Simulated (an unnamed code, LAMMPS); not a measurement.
# Aqueous N(CH3)4+ and F-, 1.6 mol of salt per kg of water at 280 K (612 atoms): from LDA to hybrid functionals, part 2 of 4

Aim: see how levels and forces of aqueous N(CH3)4+ and F-, 1.6 mol of salt per kg of water at 280 K (612 atoms) change from semilocal to hybrid functionals, and at what cost.

unnamed code; Kohn-Sham DFT, PBE+D3(BJ), PAW (set soft_2), plane waves.

The cell: 20 C, 5 N, 408 H, 174 O and 5 F. The network of contacts between molecules at the start is that of the classical potential that made the cell. The density was typed from a rule of thumb and may lie off the real one at this temperature. Only the Γ point is sampled, in a cell whose shortest periodic width is 18 Å.

So far. Step 3 (Plane-wave single point): The r.m.s. force component of 0.56 eV/Å and the pressure of -2.0 GPa set the scale for the differences below.

### 4. Functional HSE06+D3(BJ)

HSE06 mixes in a quarter of exact exchange at short range, which counters self-interaction, at a higher cost. Besides, the parameters of the dispersion term change with the functional.

This step: Kohn-Sham DFT, HSE06+D3(BJ), PAW (set soft_2), plane waves (unnamed code).

Input file input.yaml:

```yaml
crystal:
  lattice:
    - [18.13136, 0.0, 0.0]
    - [0.0, 18.13136, 0.0]
    - [0.0, 0.0, 18.13136]
  atoms:
    [... the 612 atom lines of step 3 ...]
kpoints:
  mp_grid: { grid: [1, 1, 1] }
hamiltonian:
  xc: hse06
  dispersion: d3bj
scf:
  occupations: { method: fermi_dirac, width: 0.05 }
output:
  forces: true
  stress: true
  populations: true
  dos:
    method: { smearing: { sigma: 0.08 } }
    de: 0.1
    projected: { site_lists: { C: [C], F: [F], H: [H], "N": ["N"], O: [O] } }
  eigenvalues: true
```

Command:

```console
$ dft run input.yaml --threads 32 --pin off --max-ram 143360MiB --backend cuda --events-out ev --progress --plain --runs-dir out
```

The program printed:

```text
Warning: output.stress: scf.convergence.dr2_threshold = 1e-7 eV (the SCF's general default) is looser than the 1.6e-9 eV advised for a printed stress (1e-10 eV for each atom of the cell: 612, of which 16 are counted). What an SCF threshold leaves in a stress goes as its square root, and in the free energy as the threshold itself, and one threshold admits the most on a small cell: [...]
Warning: output.stress: scf.exx.energy_threshold = 1e-6 eV is looser than the 1.6e-7 eV advised for a stress under a hybrid functional (1e-8 eV for each atom of the cell: 612, of which 16 are counted). Every SCF of the exchange loop can meet its threshold on dr2 while the loop round them stops early: [...]
[...]
Crystal: 612 atoms, lattice volume = 5960.616 Å³
Basis set: ecut = 420 eV, 116489 PW (Γ), exchange–correlation on 250×250×250 points (8 copies of the dense FFT grid, shifted against one another)
Bands: 1408, of which v1, the nominal top of the filled ones, is band 796 counted from 1 (795 counted from 0)
Symmetry: 1 space group operations
[...]
k-points: 1
[...]
SCF iter   1: F=—  HF=-116291.755561 eV  |F-HF|=—  |Δ(HF+E_count)|=         —  Δρ=3.32e-3  dr2=9.09e-1  ethr=1.77e-3  ⟨swp⟩=12.0  Hψ=9249  notcnv=0  reapply=1
[...]
SCF iter   2: F=—  HF=-116291.393744 eV  |F-HF|=—  |Δ(HF+E_count)|=   3.62e-1  Δρ=1.94e-3  dr2=1.45e-1  ethr=5.71e-5  ⟨swp⟩=9.0  Hψ=4371  notcnv=0  defer=57
[...]
SCF iter   5: F=-116291.298554 eV  HF=-116291.298709 eV  |F-HF|=1.55e-4  |Δ(HF+E_count)|=   2.35e-3  Δρ=1.15e-4  dr2=4.70e-4  ethr=2.95e-8  ⟨swp⟩=4.0  Hψ=4827  notcnv=0  defer=20
SCF 1 stopped early in 5 iterations: F = -116291.298554 eV  dr2 = 4.70e-4
[...]
Exchange kernel: α = 0.2500, screened, ω = 0.2079 Å⁻¹, Wigner–Seitz truncation, v(0) = 1042.6601 eV·Å³, q-mesh 1×1×1, nearest image of the exchange supercell L = 18.13 Å, pair-density grid 90×90×90, without the augmentation charges, whose exchange is taken in its separable form (sized by the pseudopotential files, [...]
Frozen-core exchange: fock
SCF iter   1: F=—  HF=-116263.416284 eV  |F-HF|=—  |Δ(HF+E_count)|=         —  Δρ=5.72e-3  dr2=1.35e0  ethr=2.95e-7  ⟨swp⟩=20.0  Hψ=10498  notcnv=4  reapply=1
[...]
SCF iter   2: F=—  HF=-116263.019842 eV  |F-HF|=—  |Δ(HF+E_count)|=   3.96e-1  Δρ=3.20e-3  dr2=2.33e-1  ethr=2.95e-7  ⟨swp⟩=5.0  Hψ=4638  notcnv=0
[...]
SCF iter   6: F=-116263.416943 eV  HF=-116263.417070 eV  |F-HF|=1.28e-4  |Δ(HF+E_count)|=   5.70e-4  Δρ=6.00e-5  dr2=1.53e-4  ethr=1.22e-7  ⟨swp⟩=4.0  Hψ=2695  notcnv=0
SCF 2 stopped early in 6 iterations: F = -116263.416943 eV  dr2 = 1.53e-4
  Residual-converged pass: ⟨swp⟩=4.0  Hψ=3442  notcnv=0  max |occ|·‖R‖ = 5.4e-6 eV (tolerance 6.7e-6 eV)  dr2=1.56e-4  dr2_onsite=9.18e-6  max |Δocc| = 0.0e0
[...]
hybrid outer 1: dexx = +4.993e-1 eV, tail = 7.78e-4 eV
[...]
Frozen-core exchange: fock
SCF iter   1: F=—  HF=-116263.412831 eV  |F-HF|=—  |Δ(HF+E_count)|=         —  Δρ=2.67e-5  dr2=2.15e-5  ethr=2.44e-7  ⟨swp⟩=20.0  Hψ=6403  notcnv=1  reapply=1
[...]
SCF iter   2: F=—  HF=-116263.412835 eV  |F-HF|=—  |Δ(HF+E_count)|=   3.54e-6  Δρ=1.18e-5  dr2=3.77e-6  ethr=9.72e-10  ⟨swp⟩=3.0  Hψ=2984  notcnv=0
[...]
SCF iter   7: F=-116263.412846 eV  HF=-116263.412846 eV  |F-HF|=3.78e-10  |Δ(HF+E_count)|=   5.36e-9  Δρ=1.14e-7  dr2=7.50e-10  ethr=8.59e-12 (applied; sched 1.00e-12)  ⟨swp⟩=3.0  Hψ=2221  notcnv=0
SCF 3 converged in 7 iterations: F = -116263.412846 eV  dr2 = 7.50e-10
[...]
hybrid outer 2: dexx = +1.176e-5 eV, tail = 7.96e-8 eV, Δε = 7.37e-3 eV (about 8.33e-5 eV left of the loop's levels), ΔF = 3.78e-3 eV/Å (tail 2.06e-4)
hybrid SCF converged: 2 outer / 13 inner (+5 warm-up), last move |dexx| = 1.18e-5 eV, tail = 7.96e-8 eV
Stability not checked: this state was not tested for a lower state beside it, because the functional holds exact exchange (a hybrid, or Hartree-Fock), whose exchange loop this test does not read (fock_operator; see scf.lower_state_search)
Free energy (F): -116263.412846 eV
Frozen-core exchange: fock
[...]
Internal energy: -116263.412846 eV  (E = F + TS)
E sigma→0 (E₀):  -116263.412846 eV
Fermi energy:    -0.283385 eV
[...]
Σ components = -116263.412846   (vs F -116263.412846, Δ=0.00e0)
--- Forces (eV/Å), atoms counted from 1 ---
[... 612 lines of forces left out ...]
  max |Σ_I F_I| component: 1.59e-4 eV/Å
--- Stress (GPa, compression-positive) ---
       -4.186877       0.082171      -0.123520
        0.082171      -4.001233      -0.166624
       -0.123520      -0.166624      -4.207208
  P = ⅓ Tr σ = -4.1318 GPa (-41.318 kbar)
--- Band table (eV) ---
[... left out ...]
--- Löwdin populations: 612 sites ---
  site symbol       q [e]
[... 612 lines, one an atom, left out ...]
  spilling = 0.011311 (of n_electrons = 1592.000000)
```

It took 2.4 min on 1 × NVIDIA GB200 with 32 threads of Arm Neoverse V2, shared host; peak memory 38 GiB; 37 min of CPU time.

That memory is the host's.

The program notes that the exchange threshold is loose for the stress and the SCF threshold is loose for the stress.

Forces differ from the reference by 333 meV/Å r.m.s., 60 % of their size; the pressure by -2.2 GPa and the gap by +1.9 eV. It took 2.4 min and 18 cycles; the reference's time can't be set against it, since the two runs asked for unlike analyses.

Read from the output:

* free energy: -116263.4128 eV
* free energy per atom: -189.9729 eV/atom
* SCF cycles: 18
* pressure: -4.132 GPa
* r.m.s. force component: 0.7779 eV/Å
* longest force: 3.711 eV/Å
* Fermi energy: -0.2834 eV
* gap (highest filled to lowest empty level): 5.443 eV
* spilling of the projection: 0.01131

Length of the force by element:

| element | coordination | atoms | mean length of the force (eV/Å) | spread | least | most |
| --- | --- | --- | --- | --- | --- | --- |
| C | all | 20 | 1.98 | 0.798 | 0.764 | 3.71 |
| F | all | 5 | 0.322 | 0.131 | 0.192 | 0.499 |
| H | all | 408 | 1.33 | 0.402 | 0.234 | 2.31 |
| N | all | 5 | 1.93 | 0.897 | 1.00 | 3.45 |
| O | all | 174 | 1.05 | 0.325 | 0.248 | 1.87 |

Löwdin charges by element (they lack the spilled electrons, 0.029 e an atom on average):

| element | coordination | atoms | mean charge (e) | spread | least | most |
| --- | --- | --- | --- | --- | --- | --- |
| C | all | 20 | -0.334 | 0.0094 | -0.355 | -0.313 |
| F | all | 5 | -0.594 | 0.0092 | -0.610 | -0.582 |
| H | all | 408 | 0.372 | 0.063 | 0.184 | 0.436 |
| N | all | 5 | 0.130 | 0.0026 | 0.125 | 0.132 |
| O | all | 174 | -0.716 | 0.0224 | -0.782 | -0.645 |

Density of states as counts of states in windows of 1 eV (from the Fermi level), total and some projections:

```csv
from (eV),to (eV),total,H s,C p
-14,-13,3.4,1.3,0.7
-13,-12,6.6,2.5,1.3
-12,-11,28.3,8.3,0.0
-11,-10,169.8,48.4,6.7
-10,-9,169.0,47.2,7.7
-9,-8,35.1,8.1,6.8
-8,-7,101.4,13.8,9.2
-7,-6,174.6,26.0,27.4
-6,-5,156.1,6.0,2.0
-5,-4,207.0,1.2,0.4
-4,-3,138.2,0.4,0.3
-3,-2,4.6,0.0,0.0
-2,2,0.0,0.0,0.0
2,3,2.0,1.3,0.0
3,4,16.7,9.9,0.1
4,5,45.5,22.9,2.7
```

The curve was stored every 0.10 eV, coarse against its broadening of 0.08 eV, so these counts are rough.

Between -26 and -14 eV lie 390 more states.

Not all projections were asked for or kept, so they needn't add up to the total.

The levels nearest the highest filled one (over half full), pooled over k-points and spins:

```csv
level less the highest filled one (eV),occupation
-0.467,2
-0.437,2
-0.390,2
-0.281,2
-0.0688,2
0,2
5.44,0
6.00,0
6.07,0
6.19,0
6.22,0
6.35,0
```

### 5. Functional r2SCAN+D3(BJ) (500 eV)

The meta-GGA r2SCAN uses the kinetic energy density as well as the density and its gradient. Besides, the parameters of the dispersion term change with the functional and the cutoff goes from 420 to 500 eV.

This step: Kohn-Sham DFT, r2SCAN+D3(BJ), PAW (set soft_2), plane waves (unnamed code).

input.yaml: that of step 4 with these lines changed.

```diff
@@ -10,3 +10,3 @@
 hamiltonian:
-  xc: hse06
+  xc: r2scan
   dispersion: d3bj
```

The program printed:

```text
Warning: the engine holds no damping parameters fitted to this dispersion correction and functional, so the run takes those fitted to r2scan beside the three-body term, which d3bj leaves out (hamiltonian.dispersion, under Limitations)
[...]
GPU FFT provider: cuFFT
GPU libraries: cuBLAS 13.8.1, cuFFT 12.4.0, cuSOLVER 12.3.2
[...]
Crystal: 612 atoms, lattice volume = 5960.616 Å³
Basis set: ecut = 500 eV, 151203 PW (Γ), exchange–correlation on 540×540×540 points (64 copies of the dense FFT grid, shifted against one another)
Bands: 1408, of which v1, the nominal top of the filled ones, is band 796 counted from 1 (795 counted from 0)
Symmetry: 1 space group operations
[...]
k-points: 1
[...]
GPU buffer pool allocated for 2460375 grid points (all kernels)
[...]
SCF iter   1: F=—  HF=-116529.880939 eV  |F-HF|=—  |Δ(HF+E_count)|=         —  Δρ=6.30e-3  dr2=2.45e0  dr2_τ=2.77e1  ethr=1.77e-3  ⟨swp⟩=5.0  Hψ=5693  notcnv=0  defer=548
[...]
SCF iter   9: F=—  HF=-116520.344756 eV  |F-HF|=—  |Δ(HF+E_count)|=   3.49e-6  Δρ=2.02e-6  dr2=3.06e-7  dr2_τ=1.99e-8  ethr=3.49e-10  ⟨swp⟩=3.0  Hψ=1614  notcnv=0  defer=605
SCF iter  10: F=-116520.344757 eV  HF=-116520.344757 eV  |F-HF|=6.23e-8  |Δ(HF+E_count)|=   1.10e-6  Δρ=8.93e-7  dr2=4.76e-8  dr2_τ=5.03e-9  ethr=6.28e-12  ⟨swp⟩=15.0  Hψ=10162  notcnv=0
SCF 1 converged in 10 iterations: F = -116520.344757 eV  dr2 = 4.76e-8
[...]
SCF converged after 10 iterations
Free energy (F): -116520.344757 eV
[...]
Internal energy: -116520.344757 eV  (E = F + TS)
E sigma→0 (E₀):  -116520.344757 eV
Fermi energy:    0.026343 eV
[...]
Σ components = -116520.344757   (vs F -116520.344757, Δ=0.00e0)
--- Forces (eV/Å), atoms counted from 1 ---
[... 612 lines of forces left out ...]
  max |Σ_I F_I| component: 2.79e-4 eV/Å
--- Stress (GPa, compression-positive) ---
       -3.945616       0.083816      -0.138129
        0.083816      -3.778447      -0.176077
       -0.138127      -0.176078      -4.004223
  P = ⅓ Tr σ = -3.9094 GPa (-39.094 kbar)
--- Band table (eV) ---
[... left out ...]
--- Löwdin populations: 612 sites ---
  site symbol       q [e]
[... 612 lines, one an atom, left out ...]
  spilling = 0.011132 (of n_electrons = 1592.000000)
```

It took 8.5 s on 1 × NVIDIA GB200 with 32 threads; peak memory 2.8 GiB; 32 s of CPU time.

That memory is the host's; the program planned up to 25.1 GiB on the GPU.

Notices of the run: dispersion damping borrowed.

Forces differ from the reference by 253 meV/Å r.m.s., 45 % of their size; the pressure by -1.9 GPa and the gap by +0.60 eV. It took 8.5 s and 10 cycles; the reference's time can't be set against it, since the two runs asked for unlike analyses.

### 6. Functional LDA (no dispersion)

LDA has no gradient correction and tends to overbind. Besides, the dispersion term is dropped.

This step: Kohn-Sham DFT, LDA, PAW (set soft_2), plane waves (unnamed code).

input.yaml: that of step 5 with these lines changed.

```diff
@@ -10,4 +10,3 @@
 hamiltonian:
-  xc: r2scan
-  dispersion: d3bj
+  xc: lda
 scf:
```

The program printed:

```text
[...]
GPU FFT provider: cuFFT
GPU libraries: cuBLAS 13.8.1, cuFFT 12.4.0, cuSOLVER 12.3.2
[...]
Crystal: 612 atoms, lattice volume = 5960.616 Å³
Basis set: ecut = 420 eV, 116489 PW (Γ)
Bands: 1408, of which v1, the nominal top of the filled ones, is band 796 counted from 1 (795 counted from 0)
Symmetry: 1 space group operations
[...]
k-points: 1
[...]
GPU buffer pool allocated for 1953125 grid points (all kernels)
[...]
SCF iter   1: F=—  HF=-113761.295820 eV  |F-HF|=—  |Δ(HF+E_count)|=         —  Δρ=8.18e-3  dr2=2.89e0  ethr=1.77e-3  ⟨swp⟩=5.0  Hψ=5668  notcnv=0  defer=584
[...]
SCF iter  10: F=—  HF=-113760.321324 eV  |F-HF|=—  |Δ(HF+E_count)|=   5.09e-7  Δρ=1.54e-6  dr2=1.21e-7  ethr=6.28e-12  ⟨swp⟩=15.0  Hψ=9453  notcnv=0
SCF iter  11: F=-113760.321324 eV  HF=-113760.321324 eV  |F-HF|=9.53e-9  |Δ(HF+E_count)|=   4.90e-8  Δρ=4.75e-7  dr2=1.20e-8  ethr=6.28e-12  ⟨swp⟩=3.0  Hψ=3004  notcnv=0
SCF 1 converged in 11 iterations: F = -113760.321324 eV  dr2 = 1.20e-8
[...]
SCF converged after 11 iterations
Free energy (F): -113760.321324 eV
[...]
Internal energy: -113760.321324 eV  (E = F + TS)
E sigma→0 (E₀):  -113760.321324 eV
Fermi energy:    -0.198697 eV
[...]
Σ components = -113760.321324   (vs F -113760.321324, Δ=0.00e0)
--- Forces (eV/Å), atoms counted from 1 ---
[... 612 lines of forces left out ...]
  max |Σ_I F_I| component: 4.61e-4 eV/Å
--- Stress (GPa, compression-positive) ---
       -3.215621       0.035967      -0.161788
        0.035967      -2.956693      -0.189772
       -0.161788      -0.189772      -3.210160
  P = ⅓ Tr σ = -3.1275 GPa (-31.275 kbar)
--- Band table (eV) ---
[... left out ...]
--- Löwdin populations: 612 sites ---
  site symbol       q [e]
[... 612 lines, one an atom, left out ...]
  spilling = 0.010712 (of n_electrons = 1592.000000)
```

Elapsed: 5.3 s, on 1 × NVIDIA GB200 with 32 threads; peak memory 2.2 GiB; 21 s of CPU time.

That memory is the host's; the program planned up to 19.6 GiB on the GPU.

Keys that differ from the reference: hamiltonian.dispersion removed and hamiltonian.xc = "lda".

Forces differ from the reference by 199 meV/Å r.m.s., 36 % of their size; the pressure by -1.2 GPa and the gap by -0.32 eV.

### 7. Functional HSE06+D3(BJ), support functions

HSE06 mixes in a quarter of exact exchange at short range, which counters self-interaction, at a higher cost. Besides, the parameters of the dispersion term change with the functional, the program derives a nominal cutoff of 631 eV for this run, against the reference's 420 and the basis becomes support functions.

This step: Kohn-Sham DFT, HSE06+D3(BJ), PAW (set soft_2), localised support functions (medium) (unnamed code).

input.yaml, the sections that differ from step 6:

```yaml
hamiltonian:
  xc: hse06
  dispersion: d3bj
scf:
  occupations: { method: fermi_dirac, width: 0.05 }
  eigensolver: { kind: { support_functions: { accuracy: medium } } }
  mixing: { beta: 0.4 }
  max_iter: 150
output:
  forces: true
  stress: true
  populations: true
  dos:
    method: { smearing: { sigma: 0.08 } }
    de: 0.1
    projected: { site_lists: { C: [C], F: [F], H: [H], "N": ["N"], O: [O] } }
# crystal, kpoints: as in step 6
```

The program printed:

```text
Warning: scf.eigensolver.kind.support_functions: disabling space-group detection — the functions' gradient is summed over unrotated k-points, so no spatial operation reduces the k-mesh or symmetrises the density; time reversal is kept, so that k and −k are solved as one point where they differ and the mesh holds both, and exact exchange and, on two spinor components, a DFT+U term hold to it where the run has them: [...]
Warning: basis.ecutwfc = 631 eV, auto-derived: no grid that the accuracy of the support functions lays serves the files at the lower one that their records recommend; a deck with other species or settings can derive another value
settings of this run that can trade accuracy for cost: scf.eigensolver.kind.support_functions [...]
[...]
Crystal: 612 atoms, lattice volume = 5960.616 Å³
Basis set: ecut = 631 eV, 214639 PW (Γ), exchange–correlation on 300×300×300 points (8 copies of the dense FFT grid, shifted against one another)
Bands: 956, of which v1, the nominal top of the filled ones, is band 796 counted from 1 (795 counted from 0)
Symmetry: 1 space group operations
k-points: 1
[...]
Eigensolver: Support functions (medium, 108×108×108 points, laid for a spacing of at most 0.179762 Å, radius 3.663817 Å, 39 sites without an atom, 5 species' potentials softened for the grid, 5 wholly corrected for its errors in the mean over positions, [...]
[...]
Frozen-core exchange: fock
SCF iter   1: F=—  HF=-116332.985512 eV  |F-HF|=—  |Δ(HF+E_count)|=         —  Δρ=1.07e-1  dr2=5.80e2  ethr=1.00e-1
[...]
SCF iter   6: F=—  HF=-116266.186011 eV  |F-HF|=—  |Δ(HF+E_count)|=    2.00e0  Δρ=3.29e-3  dr2=4.26e-1  ethr=8.12e-5  κ⁻¹=2.4e-3(r=3)
SCF iter   7: F=—  HF=-116266.340136 eV  |F-HF|=—  |Δ(HF+E_count)|=   1.54e-1  Δρ=1.54e-3  dr2=1.21e-1  ethr=2.68e-5  κ⁻¹=3.0e-4(r=4)
[...]
SCF iter  14: F=—  HF=-116266.502523 eV  |F-HF|=—  |Δ(HF+E_count)|=   1.96e-3  Δρ=8.29e-6  dr2=3.65e-6  ethr=8.80e-10  κ⁻¹=8.8e-6(r=8)
[...]
SCF iter  16: F=-116266.504866 eV  HF=-116266.504867 eV  |F-HF|=5.53e-8  |Δ(HF+E_count)|=   1.72e-5  Δρ=2.11e-6  dr2=2.93e-7  ethr=7.47e-11
No other occupation of the levels around the gap (5.444 eV) was tried. Of the excitations found among 13 occupied and 13 unoccupied levels over 7.51 eV the one that comes closest to being self-consistent, from an occupied level near O atom 553 (49 % of it band 795) into an unoccupied one near O atom 244 (98 % of it band 796), [...]
SCF 1 converged in 16 iterations: F = -116266.535105 eV  dr2 = 2.93e-7
[...]
output.dos: on the support functions the solved levels are converged up to 6.236 eV from the Fermi level, so that the curves end at 5.771 eV, below the run's highest bands: a larger scf.n_extra_bands or scf.max_iter (beside forces or a stress its default or more) can extend them
SCF converged after 16 iterations
[...]
Free energy (F): -116266.535105 eV
Frozen-core exchange: fock
[...]
Internal energy: -116266.535105 eV  (E = F + TS)
E sigma→0 (E₀):  -116266.535105 eV
Fermi energy:    -0.284099 eV
[...]
Σ components = -116266.535105   (vs F -116266.535105, Δ=0.00e0)
Long-range exchange: its coarse grid errs by some 5.1e-4 eV a cell, by an estimate without the compensation charges of PAW files and what lies past its reach
--- Forces (eV/Å), atoms counted from 1 ---
[... 612 lines of forces left out ...]
  max |Σ_I F_I| component: 4.64e-3 eV/Å
--- Stress (GPa, compression-positive) ---
       -4.262229       0.082136      -0.121871
        0.082138      -4.077338      -0.164988
       -0.121874      -0.164987      -4.279506
  P = ⅓ Tr σ = -4.2064 GPa (-42.064 kbar)
--- Band table (eV) ---
[... left out ...]
  guard bands above this table: 80 of the run's 956 bands (output.publish_guard_bands: true publishes all)
--- Löwdin populations: 612 sites ---
  site symbol       q [e]
[... 612 lines, one an atom, left out ...]
  spilling = 0.011334 (of n_electrons = 1592.000000)
```

Wall time 44 s (1 × NVIDIA GB200 with 32 threads); peak memory 6.8 GiB.

That memory is the host's.

The program notes that the band table was not solved further than the SCF left it and it switched symmetry off.

Keys that differ from the reference: hamiltonian.xc = "hse06", support_functions.accuracy = "medium", scf.max_iter = 150 and scf.mixing.beta = 0.4.

Forces differ from the reference by 343 meV/Å r.m.s., 62 % of their size; the pressure by -2.2 GPa and the gap by +1.9 eV. It took 44 s and 16 cycles; the reference's time can't be set against it, since the two runs asked for unlike analyses. Against plane waves with the same functional the forces differ by 11 meV/Å r.m.s.

(Continued in part 3 of 4.)

[Logs are printed without paths, hosts, clocks, repeated set-up lines and the standing remarks that a program may print on its own settings, such as how far it seeks lower states.]

[Hosts, paths, dates, database ids (printed as entryN), source tags and the programs' standing remarks are cut or masked in the printed files.]
